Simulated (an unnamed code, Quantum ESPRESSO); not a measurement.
## Ga1-xAlxAs: band gap against composition

How far does the gap depart from the straight line between the end members?

Calculated with the unnamed code, PBEsol, PAW files of the set soft_1, cutoff 600 eV, Fermi–Dirac smearing 0.02 eV, k-mesh 4×4×4, no spin polarisation, no spin-orbit coupling.

Each composition is one ordered cell of the zinc blende structure with 8 sites to fill (x is the share of Al on the Ga sites), chosen so that its near-neighbour pairs are as close to random as the cell allows, with cell and atoms relaxed. The cell at x = 0.125: a = 8.0065 Å, b = 8.0065 Å, c = 8.0065 Å, α = 60.00°, β = 60.00°, γ = 60.00°.

| x | formula | space group | gap (eV) |
| --- | --- | --- | --- |
| 0 | GaAs | F-43m | 0.424 |
| 0.125 | AlGa7As8 | F-43m | 0.546 |
| 0.375 | Al3Ga5As8 | R3m | 0.739 |
| 0.5 | AlGaAs2 | Ima2 | 0.898 |
| 0.625 | Al5Ga3As8 | R3m | 0.952 |
| 0.75 | Al3GaAs4 | Amm2 | 1.073 |
| 0.875 | Al7GaAs8 | F-43m | 1.193 |
| 1 | AlAs | F-43m | 1.343 |

**Question.** Fit the trend and give the value at x = 0.25, a row left out above.

The law is y = (1 − x) y0 + x y1 − b x(1 − x). With w = x(1 − x) and δ the distance of each inner row from the straight line, b = −Σδw/Σw².

```csv
x,w,δ
0.125,0.1094,0.007
0.375,0.2344,−0.030
0.5,0.2500,0.015
0.625,0.2344,−0.046
0.75,0.1875,−0.040
0.875,0.1094,−0.035
```

Σδw = −0.0248 and Σw² = 0.2314, so b = 0.107 eV. At x = 0.25 the law gives 0.634 eV. The run itself gives 0.644 eV, so the estimate misses by 0.010 eV; the fitted rows themselves lie up to 0.041 eV off the law.

The rows scatter more than the bowing term itself, so b isn't fixed by them.

The lowest conduction valley of the two ends differs in kind, so the gap changes character along x and one parabola is a summary, not a bowing parameter of one valley.

One small ordered cell stands for each composition, so a random alloy may differ, and zone-edge valleys can fold onto Γ in it. Semilocal functionals give gaps that are too small, and the error differs from valley to valley, so the order of close valleys can be wrong too. Spin-orbit coupling, left out here, splits the valence top by 0.1 eV or more with such elements and lowers the gap.

The same fit over all rows at other levels or in other programs gives b = 0.150 eV with PBEsol (Quantum ESPRESSO, GBRV).

Wall times in the study that this comes from, which may hold more runs than are used here (PBEsol, 16 atoms, k-mesh 4×4×4), on shared hosts:

| program | run | formula | cutoff | hardware | runs | wall time |
| --- | --- | --- | --- | --- | --- | --- |
| unnamed code | cell relaxation and bands | GaAs | 600 eV | 4 threads of Intel Xeon Platinum 8375C at 2.90GHz (Ice Lake) | 1 | 89 s |
| unnamed code | cell relaxation and bands | AlGa7As8 | 600 eV | 4 threads of Intel Xeon Platinum 8581C at 2.30GHz (Emerald Rapids) | 1 | 68 s |
| unnamed code | cell relaxation and bands | AlGa3As4; Al3Ga5As8 | 600 eV | 4 threads of Arm Neoverse V1 | 2 | 3.6 to 3.8 min each |
| unnamed code | cell relaxation and bands | AlGaAs2 | 600 eV | 4 threads of Intel Xeon at 2.80GHz (Skylake/Cascade Lake) | 1 | 2.6 min |
| unnamed code | cell relaxation and bands | Al5Ga3As8 | 600 eV | 4 threads of AMD EPYC 9B14 (Zen 4) | 1 | 77 s |
| unnamed code | cell relaxation and bands | Al3GaAs4; AlAs | 600 eV | 4 threads of Arm Neoverse N1 | 2 | 2.1 to 5.4 min each |
| unnamed code | cell relaxation and bands | Al7GaAs8 | 600 eV | 4 threads of Intel Xeon Platinum 8581C at 2.10GHz (Emerald Rapids) | 1 | 41 s |

[Logs are printed without paths, hosts, clocks, repeated set-up lines and the standing remarks that a program may print on its own settings, such as how far it seeks lower states.]

[This study's Quantum ESPRESSO runs used version 7.5.]
